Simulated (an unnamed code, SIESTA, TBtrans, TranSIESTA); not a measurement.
## Transport through Al(111) with the stacking steps - + - + -

Aim: how much does the transmission of Al(111) with the stacking steps - + - + - hang on the level of theory, and what does each level cost? The current runs along the third cell vector; the first and last atoms are layers of the leads.

Method: PBE, numerical atomic orbitals (DZP), PseudoDojo norm-conserving files converted to PSML; other levels are named step by step, in the first sound run; inputs show where later runs differ, in SIESTA 5.4.2, TranSIESTA 5.4.2, TBtrans 5.4.2 and the unnamed code.

## 1. The structure

The cell holds 18 atoms: 18 Al. Its edges and angles: a = 2.857 Å, b = 2.857 Å, c = 41.985 Å, α = 90.0°, β = 90.0°, γ = 60.0°. Regions: left electrode layer, 3 atoms (3 Al); scattering region, 12 atoms (12 Al); right electrode layer, 3 atoms (3 Al). The structure's axis is c.

Coordinates:

```xyz
18
Lattice="2.8567 0.0000 0.0000 1.4284 2.4740 0.0000 0.0000 0.0000 41.9849" Properties=species:S:1:pos:R:3 pbc="T T T"
Al    0.0000    0.0000    1.1662
Al    1.4284    0.8247    3.4987
Al    2.8567    1.6493    5.8312
Al    0.0000    0.0000    8.1637
Al    1.4284    0.8247   10.4962
Al    2.8567    1.6493   12.8287
Al    1.4284    0.8247   15.1612
Al    2.8567    1.6493   17.4937
Al    1.4284    0.8247   19.8262
Al    2.8567    1.6493   22.1587
Al    1.4284    0.8247   24.4912
Al    2.8567    1.6493   26.8237
Al    0.0000    0.0000   29.1562
Al    1.4284    0.8247   31.4887
Al    2.8567    1.6493   33.8212
Al    0.0000    0.0000   36.1537
Al    1.4284    0.8247   38.4862
Al    2.8567    1.6493   40.8187
```

## 2. One principal layer of the lead

The half-infinite leads enter through self-energies, which come from the Hamiltonian of one bulk principal layer. This run also gives the lead's Fermi level, to which the junction is matched.

ELEC.fdf reads:

```
SystemLabel ELEC
NumberOfAtoms 3
NumberOfSpecies 1
%block ChemicalSpeciesLabel
  1 13 Al
%endblock ChemicalSpeciesLabel
LatticeConstant 1.0 Ang
%block LatticeVectors
  2.856711 0.000000 0.000000
  1.428356 2.473985 0.000000
  0.000000 0.000000 6.997485
%endblock LatticeVectors
AtomicCoordinatesFormat Ang
%block AtomicCoordinatesAndAtomicSpecies
  0.000000 0.000000 1.166248 1
  1.428356 0.824662 3.498743 1
  2.856711 1.649323 5.831238 1
%endblock AtomicCoordinatesAndAtomicSpecies
XC.Functional GGA
XC.Authors PBE
PAO.BasisSize DZP
PAO.EnergyShift 0.01 Ry
PAO.SplitNorm 0.15
Mesh.Cutoff 250 Ry
ElectronicTemperature 300 K
Spin non-polarized
MaxSCFIterations 200
SCF.MustConverge true
SCF.DM.Tolerance 0.0001
SCF.H.Tolerance 0.001 eV
SCF.Mixer.Method Pulay
SCF.Mixer.Weight 0.05
SCF.Mixer.History 10
WriteMullikenPop 1
%block kgrid.MonkhorstPack
  10 0 0 0.0
  0 10 0 0.0
  0 0 14 0.0
%endblock kgrid.MonkhorstPack
Diag.ParallelOverK true
TS.HS.Save true
TS.DE.Save true
```

On the command line:

```console
OMP_NUM_THREADS=1 mpirun -n 4 siesta ELEC.fdf > dzp.lead.out
```

What it wrote:

```text
[set-up: chosen lines alone; mixer, timer, moment and ruler lines and repeats of a warning are left out throughout]
                           *  WELCOME TO SIESTA  *
reinit: Reading from file ELEC.fdf
reinit: System Label: ELEC
%block PAO.Basis                 # Define Basis set
# WARNING: This information might be incomplete!
Al                    2                    # Species label, number of l-shells
 n=3   0   2                         # n, l, Nzeta
   6.130      4.449
   1.000      1.000
 n=3   1   2 P   1                   # n, l, Nzeta, Polarization, NzetaPol
   7.969      5.883
   1.000      1.000
%endblock PAO.Basis
siesta: System type = bulk
initatomlists: Number of atoms, orbitals, and projectors:      3    39    54
redata: Spin configuration                          = none
redata: Mesh Cutoff                                 =   250.0000 Ry
redata: Max. number of SCF Iter                     =      200
Total number of electrons:     9.000000
siesta: k-grid: Number of k-points = 760
Attempting to read DM from file... Failed...
InitMesh: MESH = 24 x 24 x 72 = 41472
InitMesh: Mesh cutoff (required, used) =   250.000   260.094 Ry
[...]
iscf     Eharris(eV)        E_KS(eV)     FreeEng(eV)     dDmax    Ef(eV) dHmax(eV)
   scf:    1     -180.318969     -188.918706     -188.922115  1.649283 -4.521810  0.068800
   scf:    2     -188.919394     -188.919050     -188.922473  0.001821 -4.523601  0.065170
   scf:    3     -188.924782     -188.921995     -188.925636  0.031038 -4.556494  0.000703
   scf:    4     -188.922000     -188.921998     -188.925637  0.000237 -4.556341  0.000386
   scf:    5     -188.921997     -188.921998     -188.925637  0.000096 -4.556572  0.000046
SCF Convergence by DM+H criterion
max |DM_out - DM_in|         :     0.0000958311
max |H_out - H_in|      (eV) :     0.0000460933
SCF cycle converged after 5 iterations
[...]
siesta: E_KS(eV) =             -188.9220
[...]
Max    0.000001    constrained
[...]
siesta: Final energy (eV):
siesta:  Band Struct. =     -82.033677
siesta:       Kinetic =      69.323179
siesta:       Hartree =       0.282152
siesta:         Edftu =       0.000000
siesta:       Eso     =       0.000000
siesta:    Ext. field =       0.000000
siesta:         Exch. =     -75.419854
siesta:         Corr. =     -12.986042
siesta:     Bulk bias =       0.000000
siesta:   Exch.-corr. =     -88.405896
siesta:  Ion-electron =     -63.379743
siesta:       Ion-ion =    -106.741689
siesta:       Ekinion =       0.000000
siesta: D3 dispersion =       0.000000
siesta:         Total =    -188.921998
siesta:         Fermi =      -4.556572
[...]
WARNING: BASIS_ENTHALPY and BASIS_HARRIS_ENTHALPY files are deprecated. They will be removed in future releases.
[...]
Mulliken Atomic Populations:
Atom #   charge [q] valence [e]  Species
     1     0.000000    3.000000  Al
     2    -0.000000    3.000000  Al
     3    -0.000000    3.000000  Al
--------------------
 Total    -0.000000
[...]
Job completed
Job completed
```

Elapsed: 10 s, on 4 MPI ranks of Arm Neoverse V1, shared host; peak memory 0.67 GiB.

This step gave:

- free energy: -188.9256 eV
- Fermi energy: -4.557 eV
- orbitals: 39
- largest coupling past the next principal layer: 1.08e-7 eV

SIESTA lists orbital radii in bohr. The longest on the lead's atoms, 7.97 bohr, is 4.22 Å, so two such orbitals overlap up to 8.43 Å; the nearest atoms of layers two apart are 9.47 Å apart. The projectors of the pseudopotentials let the Hamiltonian reach a little farther than the overlap.

A principal layer may touch only the next one. The stored Hamiltonian's elements past the next layer are 1.1e-7 eV at most, small enough to leave out.

## 3. Self-consistent junction, 0 V, case PBE, DZP

This step: PBE, numerical atomic orbitals (DZP), PseudoDojo norm-conserving files converted to PSML; open system by non-equilibrium Green functions (TranSIESTA 5.4.2).

The scattering region is made self-consistent with the leads attached; the density comes from a contour in the complex plane, and the charge is free to flow in or out.

DEV.fdf reads:

```
SystemLabel DEV
NumberOfAtoms 18
NumberOfSpecies 1
%block ChemicalSpeciesLabel
  1 13 Al
%endblock ChemicalSpeciesLabel
LatticeConstant 1.0 Ang
%block LatticeVectors
  2.856711 0.000000 0.000000
  1.428356 2.473985 0.000000
  0.000000 0.000000 41.984912
%endblock LatticeVectors
AtomicCoordinatesFormat Ang
%block AtomicCoordinatesAndAtomicSpecies
  0.000000 0.000000 1.166248 1
  1.428356 0.824662 3.498743 1
  2.856711 1.649323 5.831238 1
  0.000000 0.000000 8.163733 1
  1.428356 0.824662 10.496228 1
  2.856711 1.649323 12.828723 1
  1.428356 0.824662 15.161218 1
  2.856711 1.649323 17.493713 1
  1.428356 0.824662 19.826208 1
  2.856711 1.649323 22.158703 1
  1.428356 0.824662 24.491198 1
  2.856711 1.649323 26.823694 1
  0.000000 0.000000 29.156189 1
  1.428356 0.824662 31.488684 1
  2.856711 1.649323 33.821179 1
  0.000000 0.000000 36.153674 1
  1.428356 0.824662 38.486169 1
  2.856711 1.649323 40.818664 1
%endblock AtomicCoordinatesAndAtomicSpecies
XC.Functional GGA
XC.Authors PBE
PAO.BasisSize DZP
PAO.EnergyShift 0.01 Ry
PAO.SplitNorm 0.15
Mesh.Cutoff 250 Ry
ElectronicTemperature 300 K
Spin non-polarized
MaxSCFIterations 200
SCF.MustConverge true
SCF.DM.Tolerance 0.002
SCF.H.Tolerance 0.03 eV
TS.SCF.DM.Tolerance 0.0001
TS.SCF.H.Tolerance 2.205e-04 Ry
SCF.Mixer.Method Pulay
SCF.Mixer.Weight 0.05
SCF.Mixer.History 10
WriteMullikenPop 1
%block kgrid.MonkhorstPack
  10 0 0 0.0
  0 10 0 0.0
  0 0 2 0.0
%endblock kgrid.MonkhorstPack
%block TS.Elecs
  Left
  Right
%endblock TS.Elecs
%block TS.Elec.Left
  HS ELEC.TSHS
  DM-init bulk
  chemical-potential Left
  semi-inf-direction -A3
  electrode-position 1
  bulk true
  Eta 0.0001 eV
  Out-of-core true
  tbt.Out-of-core false
%endblock TS.Elec.Left
%block TS.Elec.Right
  HS ELEC.TSHS
  DM-init bulk
  chemical-potential Right
  semi-inf-direction +A3
  electrode-position end -1
  bulk true
  Eta 0.0001 eV
  Out-of-core true
  tbt.Out-of-core false
%endblock TS.Elec.Right
%block TS.ChemPots
  Left
  Right
%endblock TS.ChemPots
%block TS.ChemPot.Left
  mu V/2
  contour.eq
    begin
      C-Left
      T-Left
    end
%endblock TS.ChemPot.Left
%block TS.Contour.C-Left
  part circle
  from -30.0 eV + V/2 to -10 kT + V/2
  points 25
  method g-legendre
%endblock TS.Contour.C-Left
%block TS.Contour.T-Left
  part tail
  from prev to inf
  points 10
  method g-fermi
%endblock TS.Contour.T-Left
%block TS.ChemPot.Right
  mu -V/2
  contour.eq
    begin
      C-Right
      T-Right
    end
%endblock TS.ChemPot.Right
%block TS.Contour.C-Right
  part circle
  from -30.0 eV - V/2 to -10 kT - V/2
  points 25
  method g-legendre
%endblock TS.Contour.C-Right
%block TS.Contour.T-Right
  part tail
  from prev to inf
  points 10
  method g-fermi
%endblock TS.Contour.T-Right
TS.Elecs.Neglect.Principal true
TS.Contours.Eq.Pole 2.5 eV
%block TS.Contours.nEq
  neq
%endblock TS.Contours.nEq
%block TS.Contour.nEq.neq
  part line
  from -|V|/2 - 5 kT to |V|/2 + 5 kT
  delta 0.02 eV
  method mid-rule
%endblock TS.Contour.nEq.neq
Diag.ParallelOverK true
SaveElectrostaticPotential true
DM.UseSaveDM true
SolutionMethod transiesta
TS.Voltage 0 eV
TS.SCF.dQ.Converge false
TS.Contours.nEq.Eta 0.005 eV
```

On the command line:

```console
OMP_NUM_THREADS=1 mpirun -n 4 siesta DEV.fdf > dzp.scf0.out
```

What it wrote:

```text
[set-up: chosen lines alone; mixer, timer, moment and ruler lines and repeats of a warning are left out throughout]
                           *  WELCOME TO SIESTA  *
reinit: Reading from file DEV.fdf
reinit: System Label: DEV
# WARNING: This information might be incomplete!
siesta: System type = bulk
initatomlists: Number of atoms, orbitals, and projectors:     18   234   324
redata: Spin configuration                          = none
redata: Mesh Cutoff                                 =   250.0000 Ry
redata: Max. number of SCF Iter                     =      200
Total number of electrons:    54.000000
siesta: k-grid: Number of k-points = 116
Electrode: Left has very few k-points in the semi-infinite direction, at least 20 is recommended.
ts: Voltage                                         =    0.0000 Volts
ts: Electronic temperature                          =  300.000000 K
ts: Solution method                                 =    BTD
ts:           >> Electrodes <<
ts: >> Left
ts:   Semi-infinite direction for electrode         = negative wrt. E3
ts:   Chemical shift                                =    0.000000 eV
ts:   Electronic temperature                        =  300.000000 K
ts:   Bulk H, S in electrode region                 =    T
ts: >> Right
ts:   Semi-infinite direction for electrode         = positive wrt. E3
ts:   Chemical shift                                =    0.000000 eV
ts:   Electronic temperature                        =  300.000000 K
ts:   Bulk H, S in electrode region                 =    T
ts:            >> Residual contour <<
ts:    Number of poles                              =   16
ts:          >> Equilibrium contour <<
 Left principal cell is extending out with 384 elements:
    Atom 3 connects with atom 1
    Orbital 37 connects with orbital 11
    Hamiltonian value: |H(37,6368)|@R=2 =  0.108E-06 eV
    Overlap          :  S(37,6368)|@R=2 =   0.00
 Right principal cell is extending out with 384 elements:
    Atom 1 connects with atom 3
    Orbital 11 connects with orbital 37
    Hamiltonian value: |H(11,9826)|@R=-2 =  0.108E-06 eV
    Overlap          :  S(11,9826)|@R=-2 =   0.00
Attempting to read DM, EDM from TSDE file... Failed...
Attempting to read DM from file... Failed...
transiesta: Initialization run using siesta
InitMesh: MESH = 24 x 24 x 400 = 230400
InitMesh: Mesh cutoff (required, used) =   250.000   250.862 Ry
[...]
iscf     Eharris(eV)        E_KS(eV)     FreeEng(eV)     dDmax    Ef(eV) dHmax(eV)
   scf:    1    -1077.107757    -1131.867382    -1131.882766  1.653204 -4.562773 23.609141
   scf:    2     -617.096632     -971.313573     -971.329203  0.043274 -4.056182255.325535
   scf:    3    -1145.038643    -1133.111128    -1133.130272  0.042207 -4.534091  9.828063
   scf:    4    -1133.413735    -1133.352476    -1133.370905  0.002070 -4.536681  2.524702
   scf:    5    -1133.333116    -1133.343766    -1133.362349  0.002200 -4.553576  3.353538
   scf:    6    -1133.352047    -1133.347941    -1133.366598  0.003226 -4.582867  3.233224
   scf:    7    -1133.374179    -1133.381572    -1133.400442  0.026816 -4.850185  0.857528
   scf:    8    -1133.382319    -1133.382034    -1133.400919  0.000444 -4.854428  0.803904
   scf:    9    -1133.361201    -1133.378291    -1133.397332  0.001546 -4.840152  1.428374
   scf:   10    -1133.385091    -1133.382281    -1133.401269  0.000330 -4.844510  0.758154
   scf:   11    -1133.317956    -1133.365601    -1133.384285  0.000788 -4.851366  2.616692
   scf:   12    -1133.384670    -1133.383980    -1133.402885  0.000578 -4.842724  0.054583
   scf:   13    -1133.383990    -1133.383992    -1133.402899  0.000045 -4.842228  0.001277
SCF Convergence by DM+H criterion
max |DM_out - DM_in|         :     0.0000451629
max |H_out - H_in|      (eV) :     0.0012773556
SCF cycle converged after 13 iterations
[...]
*  WELCOME TO TRANSIESTA  *
[...]
transiesta: Initializing bulk DM in electrodes.
[...]
transiesta: Charge distribution, target =     54.00000
Total charge                  [Q]  :     53.99831
Device                        [D]  :     35.03084
Left                          [E1] :     8.03303
Left                 / device [C1] :     0.96695
Right                         [E2] :     8.03303
Right                / device [C2] :     0.96750
Other                         [O]  :      0.96697
Excess charge                [dQ]  : -1.68827E-03
ts-q:         D        E1        C1        E2        C2         dQ
ts-q:    35.079     8.033     0.983     8.033     0.984  0.802E-01
[...]
iscf     Eharris(eV)        E_KS(eV)     FreeEng(eV)     dDmax    Ef(eV) dHmax(eV)
ts-scf:    1    -1326.863701    -1326.344540    -1326.344540  0.005776 -4.842228  1.154495
ts-q:    34.758     8.033     0.766     8.033     0.071 -0.137E+01
ts-scf:    2    -1233.045840    -1280.451978    -1280.451978  0.483385 -4.842228 61.790641
ts-q:    35.192     8.033     0.859     8.033    -1.220 -0.214E+01
ts-scf:    3    -1039.141196    -1165.817150    -1165.817150  0.799040 -4.842228121.980566
ts-q:    34.917     8.033     0.138     8.033     0.142 -0.177E+01
ts-scf:    4    -1264.072912    -1261.989786    -1261.989786  0.835281 -4.842228 91.657086
ts-q:    35.002     8.033     0.998     8.033     1.007  0.405E-01
ts-scf:    5    -1348.783484    -1326.363538    -1326.363538  0.446462 -4.842228  3.571979
[... further lines left out ...]
ts-q:    35.021     8.033     0.973     8.033     0.968 -0.476E-02
ts-scf:   11    -1325.715950    -1325.706998    -1325.706998  0.000940 -4.842228  0.354612
ts-q:    35.022     8.033     0.973     8.033     0.968 -0.365E-02
ts-scf:   12    -1325.733141    -1325.720011    -1325.720011  0.000287 -4.842228  0.278255
ts-q:    35.024     8.033     0.973     8.033     0.969 -0.158E-02
ts-scf:   13    -1325.766744    -1325.743345    -1325.743345  0.000646 -4.842228  0.112855
ts-q:    35.024     8.033     0.973     8.033     0.969 -0.129E-02
ts-scf:   14    -1325.749144    -1325.746241    -1325.746241  0.000263 -4.842228  0.093432
ts-q:    35.025     8.033     0.973     8.033     0.970  0.153E-03
ts-scf:   15    -1325.778187    -1325.762062    -1325.762062  0.000215 -4.842228  0.023887
ts-q:    35.025     8.033     0.973     8.033     0.970  0.311E-03
ts-scf:   16    -1325.765653    -1325.763839    -1325.763839  0.000073 -4.842228  0.020963
ts-q:    35.025     8.033     0.973     8.033     0.970  0.798E-03
ts-scf:   17    -1325.775478    -1325.769602    -1325.769602  0.000109 -4.842228  0.018064
ts-q:    35.025     8.033     0.973     8.033     0.970  0.440E-03
ts-scf:   18    -1325.761092    -1325.765390    -1325.765390  0.000052 -4.842228  0.010064
ts-q:    35.025     8.033     0.973     8.033     0.969  0.496E-03
ts-scf:   19    -1325.766807    -1325.766092    -1325.766092  0.000085 -4.842228  0.009728
ts-q:    35.025     8.033     0.973     8.033     0.969  0.314E-03
ts-scf:   20    -1325.761757    -1325.763946    -1325.763946  0.000083 -4.842228  0.007951
ts-q:    35.025     8.033     0.973     8.033     0.969  0.386E-03
ts-scf:   21    -1325.765657    -1325.764793    -1325.764793  0.000057 -4.842228  0.003047
ts-q:    35.025     8.033     0.973     8.033     0.969  0.424E-03
ts-scf:   22    -1325.765688    -1325.765236    -1325.765236  0.000022 -4.842228  0.000773
SCF Convergence by DM+H criterion
max |DM_out - DM_in|         :     0.0000224559
max |H_out - H_in|      (eV) :     0.0007731578
     Q(TS) - Q(dev)          :     0.0004235452
SCF cycle converged after 22 iterations
[...]
siesta: E_KS(eV) =            -1133.3485
[...]
Max    0.235013    constrained
[...]
Max    0.044031    constrained
[...]
transiesta: Charge distribution, target =     54.00000
Total charge                  [Q]  :     54.00042
Device                        [D]  :     35.02510
Left                          [E1] :     8.03303
Left                 / device [C1] :     0.97293
Right                         [E2] :     8.03303
Right                / device [C2] :     0.96936
Other                         [O]  :      0.96697
Excess charge                [dQ]  :  4.23545E-04
[...]
siesta: Final energy (eV):
siesta:  Band Struct. =    -504.888262
siesta:       Kinetic =     415.928095
siesta:       Hartree =     -11.185710
siesta:         Edftu =       0.000000
siesta:       Eso     =       0.000000
siesta:    Ext. field =       0.000000
siesta:         Exch. =    -452.505076
siesta:         Corr. =     -77.931881
siesta:     Bulk bias =       0.000000
siesta:   Exch.-corr. =    -530.436958
siesta:  Ion-electron =    -367.221914
siesta:       Ion-ion =    -640.432024
siesta:       Ekinion =       0.000000
siesta: D3 dispersion =       0.000000
siesta:         Total =   -1133.348511
ts:         E-dN  =       0.000000
ts:     Band Stru =    -346.138291
ts:       Kinetic =     283.053393
ts:      Ion-elec =    -426.763937
ts:         Total =   -1325.765236
siesta:         Fermi =      -4.842228
siesta: Atomic forces (eV/Ang):
siesta:      1    0.000000    0.000000   -0.001076
siesta:      2   -0.000001   -0.000000   -0.005609
siesta:      3    0.000000   -0.000001   -0.235013
siesta:      4    0.000000    0.000001    0.044031
siesta:      5   -0.000001   -0.000001   -0.006698
siesta:      6    0.000002    0.000002   -0.026616
siesta:      7   -0.000002   -0.000002    0.017494
siesta:      8    0.000002    0.000002   -0.013333
siesta:      9   -0.000002   -0.000002    0.012904
siesta:     10    0.000002    0.000002   -0.017268
siesta:     11   -0.000002   -0.000002    0.026630
siesta:     12    0.000001    0.000001    0.006439
siesta:     13    0.000000   -0.000000   -0.031305
siesta:     14   -0.000001   -0.000001    0.010245
siesta:     15    0.000000    0.000001   -0.008320
siesta:     16    0.000000   -0.000001    0.223330
siesta:     17   -0.000001   -0.000000    0.004098
siesta:     18    0.000000    0.000001    0.000181
siesta: ----------------------------------------
siesta:    Tot   -0.000000   -0.000000    0.000117
[...]
WARNING: BASIS_ENTHALPY and BASIS_HARRIS_ENTHALPY files are deprecated. They will be removed in future releases.
[...]
Mulliken Atomic Populations:
Atom #   charge [q] valence [e]  Species
     1     0.000005    2.999995  Al
     2     0.000023    2.999977  Al
     3    -0.003010    3.003010  Al
     4     0.011792    2.988208  Al
     5     0.009733    2.990267  Al
     6    -0.013875    3.013875  Al
     7    -0.007318    3.007318  Al
     8     0.002507    2.997493  Al
     9     0.002429    2.997571  Al
    10    -0.007366    3.007366  Al
    11    -0.013701    3.013701  Al
    12     0.009615    2.990385  Al
    13     0.010373    2.989627  Al
    14    -0.001193    3.001193  Al
    15     0.000755    2.999245  Al
    16    -0.001296    3.001296  Al
    17     0.000101    2.999899  Al
    18     0.000002    2.999998  Al
--------------------
 Total    -0.000424
[...]
Job completed
Job completed
```

Run time: 2.9 min. Hardware: 4 MPI ranks; peak memory 1.1 GiB.

Numbers from this step:

```yaml
orbitals: 234
excess_charge_of_the_open_region: 4.24e-4 e
```

The open region is not held to a fixed charge; it ends 4.2e-4 electron over neutrality, which is small.

(Continued in part 2 of 4.)

[Logs are printed without paths, hosts, clocks, repeated set-up lines and the standing remarks that a program may print on its own settings, such as how far it seeks lower states.]

[Hosts, paths, dates, database ids (printed as entryN), source tags and the programs' standing remarks are cut or masked in the printed files.]

[The hand estimate by Mott's formula is printed only where it lies within 25 % of the full integral.]
